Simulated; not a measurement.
```cif
data_prti2pb2
_symmetry_space_group_name_H-M 'I4/mmm'
_symmetry_Int_Tables_number 139
_cell_length_a 4.2224
_cell_length_b 4.2224
_cell_length_c 13.4247
_cell_angle_alpha 90.000
_cell_angle_beta 90.000
_cell_angle_gamma 90.000
_cell_volume 239.34
loop_
_atom_site_label
_atom_site_type_symbol
_atom_site_symmetry_multiplicity
_atom_site_Wyckoff_symbol
_atom_site_fract_x
_atom_site_fract_y
_atom_site_fract_z
_atom_site_occupancy
Pb1 Pb 4 e 0.00000 0.00000 0.38921 1
Pr1 Pr 2 a 0.00000 0.00000 0.00000 1
Ti1 Ti 4 d 0.50000 0.00000 0.25000 1
_calc_subject 'PrTi2Pb2: relaxing a made-up structure'
_calc_method 'DFT, PBEsol, plane-wave PAW, default files, scalar-relativistic, ferromagnetic start, cell and ions relaxed at zero pressure'
_calc_program 'unnamed code'
_calc_settings 'cutoff 420 eV, 8×8×8 k-mesh, Fermi-Dirac occupations, smearing width 0.05 eV, collinear spin, starting moments 0 0 2 1 1 μB'
_calc_cost '1 run, 1.7 min in all on 4 threads of AMD EPYC 9R14 (Zen 4), shared host (the runs of this entry)'
_calc_notes 'In doubt: a part-filled 4f shell, where there is one, can sit in one of many states, so energies may not be the lowest and differences between runs may mislead; derivatives with an open 4f shell can jump between states, which bears on forces and vibrations. The run is spin-polarised, with a total moment of 1.25 μB a cell (absolute 3.41). The program’s warnings: given moment on shells and seeded moment not kept. The f shell may be open and has no Hubbard U, so its place in energy and the volume are uncertain. Spin-orbit coupling is left out, which can matter for elements this heavy.'
_calc_space_group_relaxed 'I4/mmm'
_calc_conventional_cell 'a = 4.222, b = 4.222, c = 13.425 Å; α = 90.0°, β = 90.0°, γ = 90.0°'
_calc_volume_per_atom '23.93 Å³ (guess 25.64)'
_calc_total_moment '1.25 μB in the cell of 5 atoms'
```

[Logs are printed without paths, hosts, clocks, repeated set-up lines and the standing remarks that a program may print on its own settings, such as how far it seeks lower states.]

[Hosts, paths, dates, database ids (printed as entryN), source tags and the programs' standing remarks are cut or masked in the printed files.]
